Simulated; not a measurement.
## Is VZnB in the AlB2 type a stable metal?

Question: is the lattice of VZnB in the AlB2 type stable, and if so, what are its coupling constant and resistivity?

Main program and level: unnamed code; DFT PBE, scalar-relativistic, plane waves, PAW; PAW set soft_1.

The structure was built from a prototype and need not be the compound's stable phase.

## Step 1: The structure

It takes space group P-6m2 (No. 187, hexagonal). The conventional cell has a = 3.405 Å, b = 3.405 Å, c = 3.575 Å, α = 90.00°, β = 90.00°, γ = 120.00°. Nearest to V lie 6 Zn at 2.66 Å and 6 B at 2.66 Å. Nearest to B lie 3 Zn at 1.97 Å and 6 V at 2.66 Å. Nearest to Zn lie 3 B at 1.97 Å and 6 V at 2.66 Å. Farther neighbours are not listed.

## Step 2: Relaxing cell and atoms

Lattice constant and positions set the bands and the force constants, so the cell is relaxed first.

input.yaml

```yaml
crystal:
  lattice:
    - [3.40499, 0.0, 0.0]
    - [-1.7025, 2.94881, 0.0]
    - [0.0, 0.0, 3.57524]
  atoms:
    - { symbol: V, position: [0.0, 0.0, 0.0] }
    - { symbol: B, position: [0.33333333, 0.66666667, 0.5] }
    - { symbol: Zn, position: [0.66666667, 0.33333333, 0.5] }
kpoints:
  mp_grid: { grid: [12, 12, 8] }
hamiltonian:
  xc: pbe
  pseudopotentials: { kind: paw, paw: { folder: soft_1 } }
scf:
  occupations: { method: gaussian, width: 0.1 }
output:
  forces: true
  stress: true
  eigenvalues: true
relax:
  adjacent_minimum: "off"
  f_tol: 0.005
  max_steps: 80
  cell: { stress_tol: 0.05 }
```

Run with:

```console
dft run input.yaml --threads 4 --pin off --max-ram 12288MiB --backend cpu --events-out ev --progress --plain --runs-dir out
```

Numbers of over 12 decimals in the logs are rounded to 6 here.

Log:

```text
Engine: dft, x86_64-unknown-linux-gnu
Pseudopotentials: kind: paw
Pseudopotential: V, paw, valence charge 13, recommended cutoff 420 eV (normal), soft_1/V.paw
Pseudopotential: B, paw, valence charge 3, recommended cutoff 420 eV (normal), soft_1/B.paw
Pseudopotential: Zn, paw, valence charge 12, recommended cutoff 420 eV (normal), soft_1/Zn.paw
Functional definition: PBE
  parameter kappa = 0.804
  parameter beta = 0.066725
  exchange = pbe_x(kappa = kappa, mu = beta*pi^2/3)
  correlation = pbe_c(beta = beta)
Crystal: 3 atoms, lattice volume = 35.898 Å³
Basis set: ecut = 420 eV, 719 PW (Γ), exchange–correlation on 48×48×48 points (8 copies of the dense FFT grid, shifted against one another)
Bands: 18, of which v1, the nominal top of the filled ones, is band 14 counted from 1 (13 counted from 0)
Symmetry: 12 space group operations
Space group: P-6m2 (ITA 187), of the structure as read, at distance tolerance 3.3e-5 Å
k-points: 95 of 1152 (time reversal used)
Non-local potential: V, projectors of the file, l = 0: 3, l = 1: 2, l = 2: 3, l = 3: 1
Non-local potential: B, projectors of the file, l = 0: 2, l = 1: 2, l = 2: 1
Non-local potential: Zn, projectors of the file, l = 0: 2, l = 1: 2, l = 2: 3, l = 3: 1
PAW form: soft (Blöchl's): semilocal exchange-correlation on the pseudo side does not see the compensation charge
PAW one-centre angular grid: V, 590 points (default); XC on 64 Gauss nodes
PAW one-centre angular grid: B, 110 points (default); XC on 64 Gauss nodes
PAW one-centre angular grid: Zn, 590 points (default); XC on 64 Gauss nodes
Initial density: superposition of atomic densities (chi_scale 0.1, normalization cell, long waves kept (reshape's long-wave potential 0.00 eV rms))
Initial wavefunctions: pseudopotential atomic-orbital guess
Functional: x = pbe(κ = 0.804, μ = 0.219515), c = pbe(β = 0.066725)
SCF iter   1: F=—  HF=-6387.636995 eV  |F-HF|=—  |Δ(HF+E_count)|=         —  Δρ=1.29e-1  dr2=5.67e0  ethr=3.10e-3  ⟨swp⟩=4.9  Hψ=8415  notcnv=0
preconditioner: auto → none  [metal: Δε(μ)=0.048 eV  Ē_g=6.582 eV  σ=0.100 eV  W_gap=0.26  n_scr=8 (ndim 8)  ℏωp=27.7 eV  f_vac=0.000  D(μ)=0.66/eV (n_scr^D=2)  sad-step TF]
SCF iter   2: F=—  HF=-6386.730585 eV  |F-HF|=—  |Δ(HF+E_count)|=   9.06e-1  Δρ=5.49e-2  dr2=1.66e0  ethr=3.10e-3  ⟨swp⟩=2.0  Hψ=3737  notcnv=0
SCF iter   3: F=—  HF=-6386.410201 eV  |F-HF|=—  |Δ(HF+E_count)|=   3.20e-1  Δρ=2.11e-2  dr2=1.39e-1  ethr=3.10e-3  ⟨swp⟩=2.9  Hψ=3638  notcnv=0
SCF iter   4: F=—  HF=-6386.379879 eV  |F-HF|=—  |Δ(HF+E_count)|=   3.03e-2  Δρ=3.42e-3  dr2=1.21e-3  ethr=4.96e-4  ⟨swp⟩=2.0  Hψ=3007  notcnv=0
SCF iter   5: F=—  HF=-6386.382167 eV  |F-HF|=—  |Δ(HF+E_count)|=   2.29e-3  Δρ=2.75e-3  dr2=1.56e-3  ethr=4.30e-6  ⟨swp⟩=2.0  Hψ=3535  notcnv=0
SCF iter   6: F=—  HF=-6386.382335 eV  |F-HF|=—  |Δ(HF+E_count)|=   1.68e-4  Δρ=7.61e-4  dr2=1.48e-4  ethr=4.30e-6  ⟨swp⟩=2.8  Hψ=2669  notcnv=0
SCF iter   7: F=—  HF=-6386.382299 eV  |F-HF|=—  |Δ(HF+E_count)|=   3.61e-5  Δρ=1.19e-4  dr2=3.83e-6  ethr=5.30e-7  ⟨swp⟩=2.0  Hψ=2357  notcnv=0
SCF iter   8: F=—  HF=-6386.382354 eV  |F-HF|=—  |Δ(HF+E_count)|=   5.49e-5  Δρ=2.10e-5  dr2=1.55e-7  ethr=1.37e-8  ⟨swp⟩=2.3  Hψ=2767  notcnv=0
SCF iter   9: F=-6386.382354 eV  HF=-6386.382354 eV  |F-HF|=9.76e-9  |Δ(HF+E_count)|=   6.79e-9  Δρ=6.37e-6  dr2=1.09e-8  ethr=3.57e-10  ⟨swp⟩=4.5  Hψ=6319  notcnv=0
SCF 1 converged in 9 iterations: F = -6386.382354 eV  dr2 = 1.09e-8
  greatest PAW one-centre occupation: 0.999 electrons in one spin orbital (limit 2), on the V atom at site 0 (counted from 0), in its partial waves of l = 0
relax step   1: F+E_penalty+E_count = -6386.38235371 eV  Δ(F+E_penalty+E_count) = +0.000e0 eV  max|allowed force component| = 1.264e-16 eV/Å  Δτ_max = 0.0000 Å  P = -5.859 GPa  Ω = 35.898 Å³  (9 SCF iters, dr2 threshold 1.00e-7 eV, accepted)
Crystal: 3 atoms, lattice volume = 34.641 Å³
Basis set: ecut = 420 eV, 671 PW (Γ), exchange–correlation on 48×48×48 points (8 copies of the dense FFT grid, shifted against one another)
Initial density: handed on by an earlier stage of this run
Initial wavefunctions: those handed on with the density
iter 1 solved again at ethr=2.88e-5 eV; its pass at ethr=3.10e-3 eV (dr2=8.08e-3 eV) is discarded
SCF iter   1: F=—  HF=-6386.639909 eV  |F-HF|=—  |Δ(HF+E_count)|=         —  Δρ=5.48e-3  dr2=8.46e-3  ethr=2.88e-5  ⟨swp⟩=2.0  Hψ=10819  notcnv=0
preconditioner: auto → none  [metal: Δε(μ)=0.026 eV  Ē_g=7.382 eV  σ=0.100 eV  W_gap=0.15  n_scr=8 (ndim 8)  ℏωp=28.2 eV  f_vac=0.000  D(μ)=0.83/eV (n_scr^D=2)]
SCF iter   2: F=—  HF=-6386.637183 eV  |F-HF|=—  |Δ(HF+E_count)|=   2.73e-3  Δρ=2.00e-3  dr2=5.65e-4  ethr=2.88e-5  ⟨swp⟩=2.0  Hψ=2542  notcnv=0
SCF iter   3: F=—  HF=-6386.637123 eV  |F-HF|=—  |Δ(HF+E_count)|=   6.01e-5  Δρ=6.54e-4  dr2=9.67e-5  ethr=2.02e-6  ⟨swp⟩=2.0  Hψ=2589  notcnv=0
SCF iter   4: F=—  HF=-6386.637119 eV  |F-HF|=—  |Δ(HF+E_count)|=   4.24e-6  Δρ=3.60e-4  dr2=1.40e-5  ethr=3.45e-7  ⟨swp⟩=2.0  Hψ=2533  notcnv=0
SCF iter   5: F=—  HF=-6386.637129 eV  |F-HF|=—  |Δ(HF+E_count)|=   9.83e-6  Δρ=8.87e-5  dr2=1.41e-6  ethr=4.99e-8  ⟨swp⟩=2.2  Hψ=2566  notcnv=0
SCF iter   6: F=-6386.637129 eV  HF=-6386.637129 eV  |F-HF|=6.44e-8  |Δ(HF+E_count)|=   6.72e-8  Δρ=1.85e-5  dr2=6.42e-8  ethr=1.07e-9  ⟨swp⟩=6.0  Hψ=8574  notcnv=0
SCF 2 converged in 6 iterations: F = -6386.637129 eV  dr2 = 6.42e-8
relax step   2: F+E_penalty+E_count = -6386.63712891 eV  Δ(F+E_penalty+E_count) = -2.548e-1 eV  max|allowed force component| = 3.007e-16 eV/Å  Δτ_max = 0.0000 Å  P = -3.017 GPa  Ω = 34.641 Å³  energy of the carried Pulay correction = +1.157e-3 eV  (6 SCF iters, dr2 threshold 3.00e-7 eV, accepted)
Crystal: 3 atoms, lattice volume = 33.522 Å³
Basis set: ecut = 420 eV, 653 PW (Γ), exchange–correlation on 48×48×48 points (8 copies of the dense FFT grid, shifted against one another)
iter 1 solved again at ethr=7.31e-5 eV; its pass at ethr=3.10e-3 eV (dr2=2.05e-2 eV) is discarded
SCF iter   1: F=—  HF=-6386.803288 eV  |F-HF|=—  |Δ(HF+E_count)|=         —  Δρ=7.44e-3  dr2=2.07e-2  ethr=7.31e-5  ⟨swp⟩=1.1  Hψ=11719  notcnv=0
preconditioner: auto → none  [metal: Δε(μ)=0.025 eV  Ē_g=7.548 eV  σ=0.100 eV  W_gap=0.14  n_scr=8 (ndim 8)  ℏωp=28.7 eV  f_vac=0.000  D(μ)=0.94/eV (n_scr^D=8)]
SCF iter   2: F=—  HF=-6386.798015 eV  |F-HF|=—  |Δ(HF+E_count)|=   5.27e-3  Δρ=2.15e-3  dr2=1.33e-3  ethr=7.31e-5  ⟨swp⟩=2.7  Hψ=2679  notcnv=0
SCF iter   3: F=—  HF=-6386.797889 eV  |F-HF|=—  |Δ(HF+E_count)|=   1.27e-4  Δρ=7.93e-4  dr2=2.01e-4  ethr=4.76e-6  ⟨swp⟩=2.1  Hψ=2592  notcnv=0
SCF iter   4: F=—  HF=-6386.797850 eV  |F-HF|=—  |Δ(HF+E_count)|=   3.84e-5  Δρ=4.24e-4  dr2=2.37e-5  ethr=7.19e-7  ⟨swp⟩=2.0  Hψ=2697  notcnv=0
SCF iter   5: F=—  HF=-6386.797856 eV  |F-HF|=—  |Δ(HF+E_count)|=   5.60e-6  Δρ=1.03e-4  dr2=1.45e-6  ethr=8.48e-8  ⟨swp⟩=2.1  Hψ=2500  notcnv=0
SCF iter   6: F=-6386.797856 eV  HF=-6386.797857 eV  |F-HF|=5.09e-8  |Δ(HF+E_count)|=   6.01e-7  Δρ=2.44e-5  dr2=9.84e-8  ethr=1.07e-9  ⟨swp⟩=7.3  Hψ=9217  notcnv=0
SCF 3 converged in 6 iterations: F = -6386.797856 eV  dr2 = 9.84e-8
  greatest PAW one-centre occupation: 1.000 electrons in one spin orbital (limit 2), on the V atom at site 0 (counted from 0), in its partial waves of l = 0
relax step   3: F+E_penalty+E_count = -6386.79785649 eV  Δ(F+E_penalty+E_count) = -1.607e-1 eV  max|allowed force component| = 1.180e-16 eV/Å  Δτ_max = 0.0000 Å  P = +0.160 GPa  Ω = 33.522 Å³  energy of the carried Pulay correction = +2.230e-3 eV  (6 SCF iters, dr2 threshold 3.00e-7 eV, accepted)
[...]
relax step   4: F+E_penalty+E_count = -6386.84870805 eV  Δ(F+E_penalty+E_count) = -5.085e-2 eV  max|allowed force component| = 2.282e-16 eV/Å  Δτ_max = 0.0000 Å  P = +1.669 GPa  Ω = 32.887 Å³  energy of the carried Pulay correction = +2.886e-3 eV  (6 SCF iters, dr2 threshold 3.00e-7 eV, accepted)
[...]
relax step   5: F+E_penalty+E_count = -6386.84982707 eV  Δ(F+E_penalty+E_count) = -1.119e-3 eV  max|allowed force component| = 1.357e-16 eV/Å  Δτ_max = 0.0000 Å  P = -0.353 GPa  Ω = 33.251 Å³  energy of the carried Pulay correction = +2.552e-3 eV  (6 SCF iters, dr2 threshold 3.00e-7 eV, accepted)
[...]
relax step   6: F+E_penalty+E_count = -6386.84995997 eV  Δ(F+E_penalty+E_count) = -1.329e-4 eV  max|allowed force component| = 1.203e-16 eV/Å  Δτ_max = 0.0000 Å  P = -0.004 GPa  Ω = 33.185 Å³  energy of the carried Pulay correction = +2.612e-3 eV  (6 SCF iters, dr2 threshold 3.00e-7 eV, accepted)
[...]
relax step   7: F+E_penalty+E_count = -6386.84901655 eV  Δ(F+E_penalty+E_count) = +9.434e-4 eV  max|allowed force component| = 1.018e-16 eV/Å  Δτ_max = 0.0000 Å  P = +0.043 GPa  Ω = 33.185 Å³  stress off target by 9.21e-2 GPa  SCF on the basis re-selected at this cell (its energy is not comparable with the rows above)  (7 SCF iters)
[...]
relax step   8: F+E_penalty+E_count = -6386.84902125 eV  Δ(F+E_penalty+E_count) = -4.696e-6 eV  max|allowed force component| = 1.108e-16 eV/Å  Δτ_max = 0.0000 Å  P = +0.003 GPa  Ω = 33.189 Å³  energy of the carried Pulay correction = -5.015e-6 eV  (6 SCF iters, dr2 threshold 2.12e-8 eV, accepted)
iter 1 solved again at ethr=1.60e-7 eV; its pass at ethr=3.10e-3 eV (dr2=4.47e-5 eV) is discarded
SCF iter   1: F=—  HF=-6386.849035 eV  |F-HF|=—  |Δ(HF+E_count)|=         —  Δρ=2.46e-6  dr2=5.29e-10  ethr=1.60e-7  ⟨swp⟩=3.1  Hψ=13177  notcnv=0
eigensolver tolerance schedule: the retry pair's looser diagonalisation over-reported the residual by 84527.45 of it (diagonalisation noise at an unbounded share of the residual, at the tolerance the schedule requests for it); recorded, not acted on — ethr = c·dr2/N_el stays at c = 1.0e-1
preconditioner: auto → none  [metal: Δε(μ)=0.015 eV  Ē_g=7.667 eV  σ=0.100 eV  W_gap=0.09  n_scr=8 (ndim 8)  ℏωp=28.8 eV  f_vac=0.000  D(μ)=1.05/eV (n_scr^D=8)]
SCF iter   2: F=—  HF=-6386.849029 eV  |F-HF|=—  |Δ(HF+E_count)|=   5.41e-6  Δρ=1.52e-6  dr2=3.43e-10  ethr=1.89e-12  ⟨swp⟩=3.8  Hψ=4409  notcnv=0
iter 3 did not close the SCF: its close was put off for the readings that it lacked (scf_convergence_deferred on its scf_iter line)
SCF iter   3: F=-6386.849029 eV  HF=-6386.849029 eV  |F-HF|=2.91e-11  |Δ(HF+E_count)|=  1.12e-10  Δρ=5.88e-7  dr2=2.95e-11  ethr=1.22e-12  ⟨swp⟩=2.0  Hψ=2525  notcnv=0
iter 4 did not close the SCF: its close was put off for the readings that it lacked (scf_convergence_deferred on its scf_iter line)
SCF iter   4: F=-6386.849029 eV  HF=-6386.849029 eV  |F-HF|=1.82e-12  |Δ(HF+E_count)|=  4.64e-11  Δρ=3.02e-7  dr2=9.68e-12  ethr=1.00e-12  ⟨swp⟩=1.0  Hψ=1710  notcnv=0
iter 5 did not close the SCF: its close was put off for the readings that it lacked (scf_convergence_deferred on its scf_iter line)
SCF iter   5: F=-6386.849029 eV  HF=-6386.849029 eV  |F-HF|=9.09e-13  |Δ(HF+E_count)|=  5.46e-12  Δρ=3.82e-8  dr2=3.01e-13  ethr=1.00e-12  ⟨swp⟩=1.0  Hψ=1710  notcnv=0
iter 6 did not close the SCF: its close was put off for the readings that it lacked (scf_convergence_deferred on its scf_iter line)
SCF iter   6: F=-6386.849029 eV  HF=-6386.849029 eV  |F-HF|=9.09e-13  |Δ(HF+E_count)|=  9.09e-13  Δρ=1.27e-8  dr2=5.52e-14  ethr=1.00e-12  ⟨swp⟩=1.0  Hψ=1710  notcnv=0
SCF iter   7: F=-6386.849029 eV  HF=-6386.849029 eV  |F-HF|=0.00e0  |Δ(HF+E_count)|=  9.09e-13  Δρ=3.65e-9  dr2=3.36e-15  ethr=1.00e-12  ⟨swp⟩=3.0  Hψ=5479  notcnv=0
SCF 9 converged in 7 iterations: F = -6386.849029 eV  dr2 = 3.36e-15
relax step   9: F+E_penalty+E_count = -6386.84902918 eV  Δ(F+E_penalty+E_count) = -7.933e-6 eV  max|allowed force component| = 1.108e-16 eV/Å  Δτ_max = 0.0000 Å  P = +0.004 GPa  Ω = 33.189 Å³  stress off target by 1.11e-2 GPa  SCF on the basis re-selected at this cell (its energy is not comparable with the rows above)  (7 SCF iters)
basis re-selected at this cell: Δ(F+E_penalty+E_count) = -7.933e-6 eV, ΔP = +0.000 GPa vs the last step (what re-selecting the basis moved, of the pressure what is left beyond the Pulay correction that the steps carried, after the strain that the cell walked since its last selection, with what the two solves' SCF thresholds leave and, on support functions, any second-order correction that the steps lacked; it is no m [...]
SCF converged after 7 iterations
Free energy (F): -6386.849029 eV
Harris-Foulkes:  -6386.849029 eV  (|F-HF|=0.00e0)
Internal energy: -6386.843780 eV  (E = F + TS)
E sigma→0 (E₀):  -6386.846404 eV
Entropy (-TS):   -0.005249 eV (-1.750 meV/atom)
Fermi energy:    14.154899 eV
--- Per-component energies (eV) ---
  E_band       = -77.708182
  E_kinetic    = 493.275133
  E_local      = -2832.183845  (includes V_loc(G=0)·N_el)
  E_nonlocal   = 902.662228
  E_hartree    = 1112.642706
  E_xc         = -227.680582
  E_vxc        = -237.121064  (∫ρ·V_xc dr)
  E_paw        = -3097.730867  (= ΣΔE_a)
  E_vpaw       = -629.626856  (= ΣTr[D̂ρ^β])
  E_aug_tail   = 0.000810  (compensation charges beyond the density's cutoff)
  E_ewald      = -2737.829361
  E_smearing   = -0.005249  (= −TS)
  E_closure    = 0.000000  (closes the sum)
  Σ components = -6386.849029   (vs F -6386.849029, Δ=0.00e0)
--- Forces (eV/Å), atoms counted from 1 ---
  atom   1  V     -0.00000000     0.00000000    -0.00000000
  atom   2  B     -0.00000000     0.00000000    -0.00000000
  atom   3  Zn     0.00000000    -0.00000000     0.00000000
  max |Σ_I F_I| component: 5.61e-17 eV/Å
--- Stress (GPa, compression-positive) ---
        0.011111       0.000000      -0.000000
        0.000000       0.011111       0.000000
       -0.000000       0.000000      -0.010959
  P = ⅓ Tr σ = 0.0038 GPa (0.038 kbar)
--- Band table (eV; the first three rows and the last of 95) ---
  k-point 0: bands = [... 10 lower, 12.2349, 12.2349, 12.9465, 14.9709, 14.9709, 15.6178, 17.8564, 17.8564]
  k-point 1: bands = [... 10 lower, 12.4298, 12.4298, 12.6381, 14.6873, 14.6873, 15.1985, 17.8315, 17.8315]
  k-point 2: bands = [... 10 lower, 11.2875, 12.9729, 12.9729, 14.1620, 14.1620, 15.2032, 17.4448, 17.4448]
  k-point 94: bands = [... 10 lower, 8.9187, 10.9467, 11.4846, 12.2208, 15.4683, 16.4521, 16.5253, 16.8362]
--- Relaxed structure (7 steps of the walk, 7 accepted, 2 SCFs on fresh bases) ---
  F+E_penalty+E_count = -6386.84902918 eV   max|allowed force component| = 1.108e-16 eV/Å   (the final SCF, on the basis selected at the relaxed cell)
  cell:  # Å, volume = 33.1888 Å³
    - [3.531761, 2.994226998305684e-6, 6.515509193070814e-18]
    - [-1.765883, 3.058594, -3.2577593803283164e-18]
    - [6.841283103435544e-18, 0, 3.072407]
  atoms:
    - { symbol: V, position: [0, 0, 0] }
    - { symbol: B, position: [0.333333, 0.666667, 0.500000] }
    - { symbol: Zn, position: [0.666667, 0.333333, 0.500000] }
```

Elapsed: 9.7 s, on 4 threads of AMD EPYC 9R14 (Zen 4), shared host; peak memory 0.56 GiB.

This run has no spin polarisation, although V can carry a moment.

Step by step:

| step | energy less that of the first step (eV) | largest force component (eV/Å) | pressure (GPa) | volume (Å³) |
| --- | --- | --- | --- | --- |
| 1 | 0.0000 | 0.0000 | -5.86 | 35.90 |
| 2 | -0.2548 | 0.0000 | -3.02 | 34.64 |
| 3 | -0.4155 | 0.0000 | 0.16 | 33.52 |
| 4 | -0.4664 | 0.0000 | 1.67 | 32.89 |
| 5 | -0.4675 | 0.0000 | -0.35 | 33.25 |
| 6 | -0.4676 | 0.0000 | 0.00 | 33.19 |
| 7* | -0.4667 | 0.0000 | 0.04 | 33.19 |
| 8 | -0.4667 | 0.0000 | 0.00 | 33.19 |
| 9* | -0.4667 | 0.0000 | 0.00 | 33.19 |

Relaxation steps marked * repeat the geometry before them on a plane-wave basis chosen anew for their cell, so energy and pressure can jump there.

Forces are held to the 12 operations that the run works with; a distortion that breaks them can't arise in this run.

| cell as run | before | after | change |
| --- | --- | --- | --- |
| a (Å) | 3.405 | 3.532 | +3.7 % |
| b (Å) | 3.405 | 3.532 | +3.7 % |
| c (Å) | 3.575 | 3.072 | -14.1 % |
| volume (Å³/atom) | 11.97 | 11.06 | -7.5 % |

The relaxed structure:

```xyz
3
Lattice="3.5318 0.0000 0.0000 -1.7659 3.0586 0.0000 0.0000 0.0000 3.0724" Properties=species:S:1:pos:R:3 pbc="T T T"
V     0.0000    0.0000    0.0000
B     0.0000    2.0391    1.5362
Zn    1.7659    1.0195    1.5362
```

This step gave:

| Quantity | Value |
| --- | --- |
| pressure | 0.003755 GPa |
| volume per atom | 11.06 Å³/atom |
| metallic on mesh | yes |
| gap on the k-mesh | 0 eV |

The largest force is now zero by symmetry and the largest stress component 0.011 GPa.

## Step 3: Relaxing tightly for phonons

No force is left; the cell is relaxed once more with another smearing and tight thresholds.

input.yaml, the sections that differ from step 2:

```yaml
crystal:
  lattice:
    - [3.5317613124, 2.9942e-06, 0.0]
    - [-1.7658832493, 3.0585935195, 0.0]
    - [0.0, 0.0, 3.0724066614]
  atoms:
    - { symbol: V, position: [0.0, 0.0, 0.0] }
    - { symbol: B, position: [0.3333333333, 0.6666666667, 0.5] }
    - { symbol: Zn, position: [0.6666666667, 0.3333333333, 0.5] }
kpoints:
  mp_grid: { grid: [9, 9, 10] }
scf:
  occupations: { method: methfessel_paxton, width: 0.2 }
relax:
  adjacent_minimum: "off"
  f_tol: 0.001
  max_steps: 60
  cell: { stress_tol: 0.01 }
# hamiltonian, output: as in step 2
```

Log:

```text
[the first part of the log is left out]
  E_vxc        = -237.125753  (∫ρ·V_xc dr)
  E_paw        = -3097.733521  (= ΣΔE_a)
  E_vpaw       = -629.631407  (= ΣTr[D̂ρ^β])
  E_aug_tail   = 0.000808  (compensation charges beyond the density's cutoff)
  E_ewald      = -2738.046239
  E_smearing   = 0.003236  (= −TS)
  E_closure    = 0.000000  (closes the sum)
  Σ components = -6386.845073   (vs F -6386.845073, Δ=0.00e0)
[...]
--- Stress (GPa, compression-positive) ---
        0.004848       0.000000       0.000000
       -0.000000       0.004848       0.000000
        0.000000       0.000000       0.001416
  P = ⅓ Tr σ = 0.0037 GPa (0.037 kbar)
--- Band table (eV; the first three rows and the last of 72) ---
[...]
--- Relaxed structure (3 steps of the walk, 3 accepted, 1 SCFs on fresh bases) ---
[...]
cell:  # Å, volume = 33.1806 Å³
    - [3.532085, 2.9945010578880304e-6, 0]
    - [-1.766045, 3.058873, 0]
    - [0, 0, 3.071083]
  atoms:
    - { symbol: V, position: [0, 0, 0] }
    - { symbol: B, position: [0.333333, 0.666667, 0.5] }
    - { symbol: Zn, position: [0.666667, 0.333333, 0.5] }
```

It took 3.1 s on 4 threads; peak memory 0.55 GiB.

Little changed from the start: no atom moved by 0.005 Å and no cell edge by 0.1 %.

Numbers from this step:

* pressure: 0.003704 GPa

The largest force is now zero by symmetry and the largest stress component 0.0048 GPa, small enough for phonons.

[end of part 1 of 3]

[Logs are printed without paths, hosts, clocks, repeated set-up lines and the standing remarks that a program may print on its own settings, such as how far it seeks lower states.]

[Hosts, paths, dates, database ids (printed as entryN), source tags and the programs' standing remarks are cut or masked in the printed files.]
